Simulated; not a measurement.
# Pd(100) + 4 layers Ag(100) / 4.0 Å vacuum / Pd(100): current against voltage

Aim: the current through Pd(100) + 4 layers Ag(100) / 4.0 Å vacuum / Pd(100) against voltage, with the density solved under bias.

Calculated with an electronic-structure code; plane-wave DFT, PBE, PAW files; density and current solved under bias between two reservoirs (Landauer), atoms on ideal sites; PAW set soft_1.

## (1) Set-up

The cell holds 30 atoms: 26 Pd and 4 Ag. Its edges and angles: a = 2.751 Å, b = 2.751 Å, c = 73.541 Å, α = 90.0°, β = 90.0°, γ = 90.0°. It derives from Pd and Ag. Regions: left lead, 17 atoms (13 Pd and 4 Ag); right lead, 13 atoms (13 Pd). Vacuum lies along c.

## (2) The bias sweep

The density is solved on a 7×7 mesh with one point along the slab's normal, since vacuum closes the cell; the transmission takes a finer 16×16 mesh, because tunnelling weighs small parts of the zone. The current is taken at 300 K, and the energy step of 0.036 eV resolves that Fermi function; the density is filled with the wider smearing of 0.1 eV, which the coarser mesh needs. The outer part of each lead acts as a reservoir. Both signs of the bias are run because the two electrodes differ.

The input, input.yaml:

```yaml
crystal:
  lattice:
    - [2.7505039575, 0.0, 0.0]
    - [0.0, 2.7505039575, 0.0]
    - [0.0, 0.0, 73.5412375083]
  atoms:
    - { symbol: Pd, position: [0.0, 0.0, 0.0951846914] }
    - { symbol: Pd, position: [0.5, 0.5, 0.1216310781] }
    - { symbol: Pd, position: [0.0, 0.0, 0.1480774647] }
    - { symbol: Pd, position: [0.5, 0.5, 0.1745238513] }
    - { symbol: Pd, position: [0.0, 0.0, 0.2009702379] }
    - { symbol: Pd, position: [0.5, 0.5, 0.2274166246] }
    - { symbol: Pd, position: [0.0, 0.0, 0.2538630112] }
    - { symbol: Pd, position: [0.5, 0.5, 0.2803093978] }
    - { symbol: Pd, position: [0.0, 0.0, 0.3067557844] }
    - { symbol: Pd, position: [0.5, 0.5, 0.3332021711] }
    - { symbol: Pd, position: [0.0, 0.0, 0.3596485577] }
    - { symbol: Pd, position: [0.5, 0.5, 0.3860949443] }
    - { symbol: Pd, position: [0.0, 0.0, 0.4125413309] }
    - { symbol: Ag, position: [0.5, 0.5, 0.4410935089] }
    - { symbol: Ag, position: [0.0, 0.0, 0.4717514782] }
    - { symbol: Ag, position: [0.5, 0.5, 0.5024094475] }
    - { symbol: Ag, position: [0.0, 0.0, 0.5330674168] }
    - { symbol: Pd, position: [0.0, 0.0, 0.5874586691] }
    - { symbol: Pd, position: [0.5, 0.5, 0.6139050557] }
    - { symbol: Pd, position: [0.0, 0.0, 0.6403514423] }
    - { symbol: Pd, position: [0.5, 0.5, 0.6667978289] }
    - { symbol: Pd, position: [0.0, 0.0, 0.6932442156] }
    - { symbol: Pd, position: [0.5, 0.5, 0.7196906022] }
    - { symbol: Pd, position: [0.0, 0.0, 0.7461369888] }
    - { symbol: Pd, position: [0.5, 0.5, 0.7725833754] }
    - { symbol: Pd, position: [0.0, 0.0, 0.7990297621] }
    - { symbol: Pd, position: [0.5, 0.5, 0.8254761487] }
    - { symbol: Pd, position: [0.0, 0.0, 0.8519225353] }
    - { symbol: Pd, position: [0.5, 0.5, 0.8783689219] }
    - { symbol: Pd, position: [0.0, 0.0, 0.9048153086] }
kpoints:
  mp_grid: { grid: [7, 7, 1] }
hamiltonian:
  xc: pbe
  pseudopotentials: { kind: paw, paw: { folder: soft_1 } }
scf:
  occupations: { method: fermi_dirac, width: 0.1 }
  max_iter: 80
output:
  current_voltage:
    leads: [[5, 7], [22, 24]]
    bias: [0.5, -0.5, 1.0, -1.0]
    kmesh: [16, 16]
    de: 0.036
    electrode_ends: [16, 17]
  write_potential: true
  write_density: true
  volumetric_format: npy
  elf: true
```

Command:

```bash
dft run input.yaml --threads 4 --pin off --max-ram 15360MiB --backend cpu --events-out ev --progress --plain --runs-dir out
```

Numbers of over 12 decimals in the logs are rounded to 6 here.

The program printed:

```text
Engine: dft, x86_64-unknown-linux-gnu
Pseudopotentials: kind: paw
Pseudopotential: Pd, paw, valence charge 18, recommended cutoff 420 eV (normal), soft_1/Pd.paw
Pseudopotential: Ag, paw, valence charge 19, recommended cutoff 420 eV (normal), soft_1/Ag.paw
Functional definition: PBE
  parameter kappa = 0.804
  parameter beta = 0.066725
  exchange = pbe_x(kappa = kappa, mu = beta*pi^2/3)
  correlation = pbe_c(beta = beta)
Crystal: 30 atoms, lattice volume = 556.359 Å³
Basis set: ecut = 420 eV, 11105 PW (Γ)
Bands: 327, of which v1, the nominal top of the filled ones, is band 272 counted from 1 (271 counted from 0)
Symmetry: 8 space group operations
Space group: P4mm (ITA 99), of the structure as read, at distance tolerance 8.2e-5 Å
k-points: 10 of 49
Non-local potential: Pd, projectors of the file, l = 0: 2, l = 1: 2, l = 2: 2, l = 3: 1
Non-local potential: Ag, projectors of the file, l = 0: 3, l = 1: 2, l = 2: 2, l = 3: 1
PAW form: soft (Blöchl's): semilocal exchange-correlation on the pseudo side does not see the compensation charge
PAW one-centre angular grid: Pd, 590 points (default); XC on 64 Gauss nodes
PAW one-centre angular grid: Ag, 590 points (default); XC on 64 Gauss nodes
Initial density: superposition of atomic densities (neutral atoms: chi_scale 0, normalization atom)
Initial wavefunctions: pseudopotential atomic-orbital guess
Functional: x = pbe(κ = 0.804, μ = 0.219515), c = pbe(β = 0.066725)
SCF iter   1: F=—  HF=-211683.739571 eV  |F-HF|=—  |Δ(HF+E_count)|=         —  Δρ=1.40e-1  dr2=5.99e2  ethr=3.10e-3  ⟨swp⟩=5.3  Hψ=11209  notcnv=0  defer=171
preconditioner: auto → LDOS  [metal: Δε(μ)=0.027 eV  Ē_g=8.088 eV  σ=0.100 eV  W_gap=0.07  n_scr=202 (ndim 8)  ℏωp=27.4 eV  f_vac=0.178  D(μ)=52.92/eV (n_scr^D=664)  β→1.0]
SCF iter   2: F=—  HF=-211699.658386 eV  |F-HF|=—  |Δ(HF+E_count)|=    1.59e1  Δρ=1.77e-1  dr2=1.62e2  ethr=3.10e-3  ⟨swp⟩=3.1  Hψ=8322  notcnv=0  defer=277
SCF iter   3: F=—  HF=-211657.144077 eV  |F-HF|=—  |Δ(HF+E_count)|=    4.25e1  Δρ=2.47e-2  dr2=2.51e1  ethr=3.10e-3  ⟨swp⟩=2.2  Hψ=6670  notcnv=0  defer=342
SCF iter   4: F=—  HF=-211656.392343 eV  |F-HF|=—  |Δ(HF+E_count)|=   7.52e-1  Δρ=7.00e-3  dr2=3.15e0  ethr=3.10e-3  ⟨swp⟩=2.1  Hψ=4005  notcnv=0  defer=312
SCF iter   5: F=—  HF=-211656.275536 eV  |F-HF|=—  |Δ(HF+E_count)|=   1.17e-1  Δρ=2.27e-3  dr2=8.31e-1  ethr=5.78e-4  ⟨swp⟩=2.1  Hψ=4666  notcnv=0  defer=312
SCF iter   6: F=—  HF=-211656.263900 eV  |F-HF|=—  |Δ(HF+E_count)|=   1.16e-2  Δρ=8.61e-4  dr2=8.81e-2  ethr=1.53e-4  ⟨swp⟩=2.0  Hψ=3213  notcnv=0  defer=312
SCF iter   7: F=—  HF=-211656.262620 eV  |F-HF|=—  |Δ(HF+E_count)|=   1.28e-3  Δρ=5.13e-4  dr2=8.72e-3  ethr=1.62e-5  ⟨swp⟩=2.0  Hψ=4097  notcnv=0  defer=312
SCF iter   8: F=—  HF=-211656.262317 eV  |F-HF|=—  |Δ(HF+E_count)|=   3.04e-4  Δρ=2.61e-4  dr2=3.33e-3  ethr=1.60e-6  ⟨swp⟩=2.0  Hψ=4195  notcnv=0  defer=312
SCF iter   9: F=—  HF=-211656.262253 eV  |F-HF|=—  |Δ(HF+E_count)|=   6.41e-5  Δρ=9.62e-5  dr2=3.02e-4  ethr=6.12e-7  ⟨swp⟩=1.4  Hψ=2975  notcnv=0  defer=312
SCF iter  10: F=—  HF=-211656.262286 eV  |F-HF|=—  |Δ(HF+E_count)|=   3.28e-5  Δρ=3.87e-5  dr2=1.34e-4  ethr=5.55e-8  ⟨swp⟩=1.8  Hψ=4019  notcnv=0  defer=312
SCF iter  11: F=—  HF=-211656.262281 eV  |F-HF|=—  |Δ(HF+E_count)|=   4.49e-6  Δρ=1.59e-5  dr2=6.27e-6  ethr=2.47e-8  ⟨swp⟩=1.1  Hψ=3068  notcnv=0  defer=312
SCF iter  12: F=—  HF=-211656.261254 eV  |F-HF|=—  |Δ(HF+E_count)|=   1.03e-3  Δρ=7.26e-6  dr2=1.22e-6  ethr=1.15e-9  ⟨swp⟩=1.7  Hψ=3971  notcnv=0  defer=312
SCF iter  13: F=—  HF=-211656.261254 eV  |F-HF|=—  |Δ(HF+E_count)|=   2.02e-8  Δρ=3.52e-6  dr2=1.84e-7  ethr=2.25e-10  ⟨swp⟩=1.8  Hψ=3454  notcnv=0  defer=312
SCF iter  14: F=-211656.261254 eV  HF=-211656.261254 eV  |F-HF|=5.01e-8  |Δ(HF+E_count)|=   4.66e-9  Δρ=1.62e-6  dr2=5.29e-8  ethr=1.84e-11  ⟨swp⟩=12.7  Hψ=13391  notcnv=0
SCF 1 converged in 14 iterations: F = -211656.261254 eV  dr2 = 5.29e-8
[...]
bias +0 V, iteration  1: dr2 3.34e-1 eV, mean Fermi level 14.7236 eV
bias +0 V, iteration  2: dr2 1.19e-2 eV, mean Fermi level 14.7185 eV
bias +0 V, iteration  3: dr2 5.89e-3 eV, mean Fermi level 14.7260 eV
bias +0 V, iteration  4: dr2 8.34e-4 eV, mean Fermi level 14.7226 eV
bias +0 V, iteration  5: dr2 1.32e-4 eV, mean Fermi level 14.7236 eV
bias +0 V, iteration  6: dr2 2.52e-5 eV, mean Fermi level 14.7237 eV
bias +0 V, iteration  7: dr2 4.53e-6 eV, mean Fermi level 14.7235 eV
bias +0 V, iteration  8: dr2 6.02e-7 eV, mean Fermi level 14.7234 eV
bias +0 V, iteration  9: dr2 1.33e-7 eV, mean Fermi level 14.7235 eV
bias +0 V, iteration 10: dr2 2.62e-8 eV, mean Fermi level 14.7235 eV
bias +0.5 V, iteration  1: dr2 3.07e3 eV, mean Fermi level 14.7896 eV
bias +0.5 V, iteration  2: dr2 8.16e2 eV, mean Fermi level 14.7026 eV
bias +0.5 V, iteration  3: dr2 7.97e0 eV, mean Fermi level 14.7216 eV
bias +0.5 V, iteration  4: dr2 1.26e1 eV, mean Fermi level 14.7007 eV
[...]
bias -1 V, iteration 19: dr2 8.11e-7 eV, mean Fermi level 14.7633 eV
bias -1 V, iteration 20: dr2 6.86e-7 eV, mean Fermi level 14.7633 eV
bias -1 V, iteration 21: dr2 1.66e-7 eV, mean Fermi level 14.7633 eV
bias -1 V, iteration 22: dr2 2.46e-7 eV, mean Fermi level 14.7633 eV
bias -1 V, iteration 23: dr2 3.80e-8 eV, mean Fermi level 14.7633 eV
transmission: 230 of 2295 steps passed
transmission: 459 of 2295 steps passed
[...]
transmission: 2295 of 2295 steps passed
WARN: The output density's exchange-correlation potential varies sharply where the density is thin. Do not read a vacuum level from v_tot or v_xc, or from such a field of the output density. On a cell that repeats whose density bears no net charge and no dipole along the vacuum's axis use v_es (v_loc + v_h of the components); under efield.dipole_correction with no amplitude use v_es + v_field, which holds any externa [...]
SCF converged after 14 iterations
Free energy (F): -211656.261254 eV
Harris-Foulkes:  -211656.261254 eV  (|F-HF|=5.01e-8)
Internal energy: -211654.581402 eV  (E = F + TS)
E sigma→0 (E₀):  -211655.421328 eV
Entropy (-TS):   -1.679851 eV (-55.995 meV/atom)
Fermi energy:    14.719090 eV
--- Per-component energies (eV) ---
  E_band       = -7046.622774
  E_kinetic    = 13543.182701
  E_local      = -1025297.988692  (includes V_loc(G=0)·N_el)
  E_nonlocal   = 9767.149978
  E_hartree    = 506699.383992
  E_xc         = -4238.440335
  E_vxc        = -5360.843630  (∫ρ·V_xc dr)
  E_paw        = -114906.403427  (= ΣΔE_a)
  E_vpaw       = -13096.876910  (= ΣTr[D̂ρ^β])
  E_aug_tail   = 0.007804  (compensation charges beyond the density's cutoff)
  E_ewald      = 402778.526576
  E_smearing   = -1.679851  (= −TS)
  E_closure    = 0.000000  (closes the sum)
  Σ components = -211656.261254   (vs F -211656.261254, Δ=0.00e0)
--- Band table (eV; the first three rows and the last of 10) ---
  k-point 0: bands = [... 268 lower, 14.3508, 14.3508, 14.3762, 14.4591, 14.4934, 14.5017, 14.5503, 14.5822, ... 51 higher]
  k-point 1: bands = [... 268 lower, 14.1518, 14.1543, 14.1569, 14.2619, 14.3151, 14.3476, 14.3898, 14.4541, ... 51 higher]
  k-point 2: bands = [... 268 lower, 14.2637, 14.3063, 14.4268, 14.4526, 14.4766, 14.4833, 14.5034, 14.5625, ... 51 higher]
  k-point 9: bands = [... 268 lower, 15.0676, 15.0693, 16.4848, 17.1315, 17.1611, 17.5205, 17.7126, 18.0029, ... 51 higher]
--- Current–voltage curve ---
  leads      : [5, 7] from 7.00 to 30.34 and [22, 24] from 43.20 to 66.54 Å, reservoirs outside 21.85 and 51.69
  electrodes : end at 39.20 and 43.20 Å
  density    : 362 bands, filled at a thermal energy of 1.000e-1 eV; current at 300 K
  bias (V)   current (A)   every other point   every other energy   edges, levels   drop (V)   electrons moved   misfit (meV)   iterations
        +0      0.0000e0            0.0000e0             0.0000e0        0.0000e0     +0.000            0.00e0           41.7   10
      +0.5     8.9771e-6           8.7215e-6            8.9704e-6       2.8185e-8     +0.472           9.16e-3           45.1   16
      -0.5    -9.9290e-6          -1.0222e-5           -9.9036e-6       9.0075e-8     -0.463          -7.08e-3           46.0   13
        +1     1.7684e-5           1.7346e-5            1.7740e-5       3.8742e-8     +0.939           1.85e-2           54.9   22
        -1    -2.0926e-5          -2.1457e-5           -2.0949e-5       8.4560e-8     -0.922          -1.26e-2           59.3   23
  At 0 V the conductance is 1.8858e-5 S, 2.4927e14 S/m².
```

Run time: 22 min. Hardware: 4 threads of Intel Xeon Platinum 8375C at 2.90GHz (Ice Lake), shared host; peak memory 5.2 GiB.

The column dr2 measures how far the density is from self-consistency, as an energy; F and HF (Harris–Foulkes) agree once it is small.

Numbers from this step:

| Property | Result |
| --- | --- |
| free energy | -211656.2613 eV |
| energy at zero smearing | -211655.4213 eV |
| Fermi energy | 14.72 eV |
| conductance at 0 V | 2.49e14 S/m² |
| conductance at 0 V per cell | 0.2434 G₀ |
| current at 0.5 V | 8.98e-6 A |
| voltage drop at 0.5 V | 0.4720 V |
| current at -0.5 V | -9.93e-6 A |
| voltage drop at -0.5 V | -0.4629 V |
| current at 1 V | 1.77e-5 A |
| voltage drop at 1 V | 0.9389 V |
| current at -1 V | -2.09e-5 A |
| voltage drop at -1 V | -0.9217 V |
| cell area | 7.565 Å² |
| I/V at the lowest positive bias, per cell | 0.2317 G₀ |

Cell area 7.565 Å². Table of current through one cell, I by bias:

```csv
bias (V),"current through one cell, I (μA)"
-1.000,-20.9
-0.500,-9.93
0.000,0
0.500,8.98
1.000,17.7
```

Curves for up to five of the biases; the window between the two Fermi levels is ±V/2. Table of transmission per spin, zone mean by energy, zero at the mean Fermi level; read off at these points:

| energy (eV) | 0 V | 0.5 V | -0.5 V | 1 V | -1 V |
| --- | --- | --- | --- | --- | --- |
| -0.792 | - | - | - | 0.188 | 0.194 |
| -0.720 | - | - | - | 0.201 | 0.207 |
| -0.648 | - | - | - | 0.213 | 0.257 |
| -0.612 | - | - | - | 0.200 | 0.234 |
| -0.540 | - | 0.259 | 0.283 | 0.186 | 0.248 |
| -0.468 | - | 0.238 | 0.272 | 0.158 | 0.239 |
| -0.396 | - | 0.197 | 0.274 | 0.187 | 0.274 |
| -0.360 | - | 0.225 | 0.289 | 0.199 | 0.266 |
| -0.288 | 0.268 | 0.231 | 0.277 | 0.196 | 0.257 |
| -0.216 | 0.262 | 0.227 | 0.269 | 0.231 | 0.291 |
| -0.180 | 0.279 | 0.219 | 0.283 | 0.217 | 0.276 |
| -0.144 | 0.266 | 0.225 | 0.282 | 0.215 | 0.295 |
| -0.108 | 0.235 | 0.224 | 0.263 | 0.225 | 0.300 |
| -0.036 | 0.243 | 0.228 | 0.261 | 0.235 | 0.271 |
| 0.000 | 0.243 | 0.231 | 0.261 | 0.238 | 0.287 |
| 0.036 | 0.255 | 0.237 | 0.259 | 0.248 | 0.273 |
| 0.108 | 0.239 | 0.238 | 0.263 | 0.244 | 0.281 |
| 0.144 | 0.237 | 0.242 | 0.228 | 0.232 | 0.277 |
| 0.216 | 0.244 | 0.248 | 0.236 | 0.236 | 0.268 |
| 0.288 | 0.250 | 0.244 | 0.244 | 0.251 | 0.261 |
| 0.360 | - | 0.253 | 0.248 | 0.249 | 0.248 |
| 0.396 | - | 0.236 | 0.254 | 0.251 | 0.247 |
| 0.468 | - | 0.267 | 0.252 | 0.268 | 0.252 |
| 0.540 | - | 0.272 | 0.259 | 0.254 | 0.248 |
| 0.612 | - | - | - | 0.254 | 0.256 |
| 0.648 | - | - | - | 0.270 | 0.264 |
| 0.720 | - | - | - | 0.286 | 0.268 |
| 0.792 | - | - | - | 0.296 | 0.280 |

Open channels of the leads at 0 V, zone mean against energy, zero at the Fermi level:

| energy (eV) | channels left | channels right |
| --- | --- | --- |
| -0.288 | 2.38 | 2.36 |
| -0.252 | 2.34 | 2.42 |
| -0.216 | 2.25 | 2.27 |
| -0.180 | 2.30 | 2.30 |
| -0.144 | 2.23 | 2.27 |
| -0.108 | 2.06 | 2.06 |
| -0.072 | 1.93 | 1.95 |
| -0.036 | 1.61 | 1.60 |
| 0.000 | 1.38 | 1.44 |
| 0.036 | 1.21 | 1.21 |
| 0.072 | 1.02 | 1.04 |
| 0.108 | 1.00 | 1.04 |
| 0.144 | 0.973 | 0.973 |
| 0.180 | 1.02 | 1.02 |
| 0.216 | 0.863 | 0.863 |
| 0.252 | 0.738 | 0.785 |
| 0.288 | 0.676 | 0.676 |

Hartree potential energy less that at 0 V, planar mean against z:

```
z (Å)  0.5 V (eV)  -0.5 V (eV)  1 V (eV)  -1 V (eV)
  0.0     -0.0241       0.0212   -0.0477     0.0428
  2.5      0.0892      -0.0915     0.179     -0.182
  5.0       0.198       -0.201     0.396     -0.399
  7.5       0.224       -0.231     0.450     -0.459
 10.0       0.223       -0.229     0.448     -0.455
 12.5       0.222       -0.228     0.446     -0.452
 15.0       0.219       -0.225     0.440     -0.446
 17.5       0.211       -0.216     0.422     -0.429
 20.0       0.208       -0.215     0.413     -0.428
 22.5       0.216       -0.221     0.425     -0.439
 25.0       0.212       -0.217     0.420     -0.432
 27.5       0.206       -0.211     0.403     -0.419
 30.0       0.208       -0.202     0.404     -0.405
 32.5       0.196       -0.155     0.384     -0.313
 35.0       0.199       -0.147     0.401     -0.295
 37.5       0.184       -0.132     0.372     -0.254
 40.0       0.159       -0.102     0.326     -0.199
 42.5      -0.247        0.222    -0.491      0.410
 45.0      -0.261        0.240    -0.523      0.455
 47.5      -0.263        0.250    -0.526      0.495
 50.0      -0.258        0.240    -0.514      0.478
 52.5      -0.262        0.247    -0.523      0.495
 55.0      -0.267        0.252    -0.532      0.509
 57.5      -0.263        0.254    -0.525      0.513
 60.0      -0.267        0.259    -0.532      0.523
 62.5      -0.273        0.266    -0.545      0.536
 65.0      -0.274        0.268    -0.548      0.538
 67.5      -0.273        0.267    -0.546      0.536
 70.0      -0.185        0.181    -0.368      0.361
 72.5     -0.0713       0.0682    -0.142      0.137
```

Electrostatic potential energy in the ca plane at fractional y = 0.000, with atoms of Pd and Ag within 0.2 Å of it. With pseudopotentials it is smooth inside the atoms' cores, unlike the true potential.

Values in eV, 5 rows by 16 columns, each cell a mean:
```
  8  -9   1  17  17  -4  -8  15  18 -15 -28  15  17 -20 -23  16
 15   1  12  16  16   9   4  18  19   9   4  16  16   7   6  16
 16  12  16  15  16  15  13  18  19  16  14  16  16  15  14  16
 13  -7   8  16  16   3  -3  17  19   1  -8  16  17  -3  -5  16
  7  -3  -1  17  17  -4  -4  14  18 -20 -33  15  17 -25 -28  16
```
Columns run along c (16.0 Å, from fractional 0.45 to 0.67 of the cell; values clipped at the 3rd and 97th percentile), rows up along a (2.8 Å). Atoms in or near the plane, at fractional coordinates: Ag at (0.47, 0.00), Ag at (0.53, 0.00), Pd at (0.59, 0.00), Pd at (0.64, 0.00).

Valence density in the ca plane at fractional y = 0.000, with atoms of Pd and Ag within 0.2 Å of it. It is the smooth field of the valence electrons, not physical close to the nuclei.

Values in e/Å³, 5 rows by 16 columns, each cell a mean:
```
 1 10  2  0  0  4  8  0  0  4  7  0  0  5  6  0
 0  1  0  0  0  1  1  0  0  1  1  0  0  1  1  0
 0  0  0  0  0  0  0  0  0  0  0  0  0  0  0  0
 0  3  1  0  0  1  2  0  0  1  2  0  0  2  2  0
 1 14  2  0  0  6 11  0  0  5  9  0  0  7  8  0
```
Columns run along c (16.0 Å, from fractional 0.45 to 0.67 of the cell), rows up along a (2.8 Å). Atoms in or near the plane, at fractional coordinates: Ag at (0.47, 0.00), Ag at (0.53, 0.00), Pd at (0.59, 0.00), Pd at (0.64, 0.00).

ELF in the ca plane at fractional y = 0.000, with atoms of Pd and Ag within 0.2 Å of it. It is the smooth field of the valence electrons, not physical close to the nuclei.

Values, 5 rows by 16 columns, each cell a mean:
```
0.23 0.17 0.34 0.36 0.20 0.17 0.35 0.37 0.19 0.16 0.29 0.56 0.24 0.16 0.18 0.49
0.20 0.20 0.24 0.28 0.20 0.20 0.25 0.27 0.19 0.17 0.20 0.29 0.19 0.17 0.17 0.25
0.21 0.20 0.21 0.21 0.21 0.21 0.21 0.21 0.19 0.17 0.18 0.18 0.19 0.17 0.18 0.18
0.20 0.19 0.29 0.35 0.20 0.19 0.30 0.33 0.19 0.17 0.22 0.38 0.20 0.17 0.17 0.33
0.24 0.16 0.35 0.34 0.21 0.17 0.35 0.35 0.20 0.16 0.31 0.66 0.26 0.16 0.18 0.56
```
Columns run along c (16.0 Å, from fractional 0.32 to 0.54 of the cell), rows up along a (2.8 Å). Atoms in or near the plane, at fractional coordinates: Pd at (0.36, 0.00), Pd at (0.41, 0.00), Ag at (0.47, 0.00), Ag at (0.53, 0.00).

The biased cycles converged, and the potential of a lead differs from one period to the next by at most 59 meV, more than the few hundredths of an eV wanted.

By hand: at 1 V the transmission averages 0.227 per spin between −V/2 and V/2, so I ≈ G0 T V = 7.748×10⁻⁵ S × 0.227 × 1 V = 1.8e-5 A, against 1.8e-5 A from the program's sum.

## (3) Slope of the curve

This step: plane-wave DFT, PBE, PAW files; density and current solved under bias between two reservoirs (Landauer), differences of the sweep; PAW set soft_1.

The dI/dV by differences by bias:

| bias (V) | dI/dV by differences (G0 a cell) |
| --- | --- |
| -0.750 | 0.284 |
| -0.250 | 0.256 |
| 0.250 | 0.232 |
| 0.750 | 0.225 |

Rectification, by row:

```
|V| (V)  I(+V) / |I(-V)|
    0.5           0.9041
      1           0.8451
```

## (4) Outcome

```
conductance at 0 V        : 2.5e14 S/m²
current density at -1 V   : -2.77e14 A/m²
current density at -0.5 V : -1.31e14 A/m²
current density at 0.5 V  : 1.19e14 A/m²
current density at 1 V    : 2.34e14 A/m²
voltage drop at 1 V       : 0.939 V
```

What this shows: The junction passes 2.3e14 A/m² at 1 V and has a conductance of 2.5e14 S/m² at 0 V. With 0.24 G0 per surface cell the junction lies between tunnelling and contact. 93.9 % of the bias falls between the cuts in the two leads at 1 V, the rest at the reservoirs. From 0.5 to 1 V in size, I/V changes by a factor of 0.98 on the positive branch (near linear) and 1.1 on the negative one (near linear). At ±1 V the current is 1.2 times larger when the upper lead has the higher Fermi level, and the half mesh gives the same sense (1.2). The leads' potential fails to repeat by up to 59 meV, more than the few hundredths of an eV wanted. On every other k-point the current differs by up to 3.0 % (at -0.5 V), a sign, though no proof, that the mesh serves. Ag(100) is compressed by 4.8 % in plane to fit Pd(100), at its own atomic volume.

[Logs are printed without paths, hosts, clocks, repeated set-up lines and the standing remarks that a program may print on its own settings, such as how far it seeks lower states.]

[Hosts, paths, dates, database ids (printed as entryN), source tags and the programs' standing remarks are cut or masked in the printed files.]
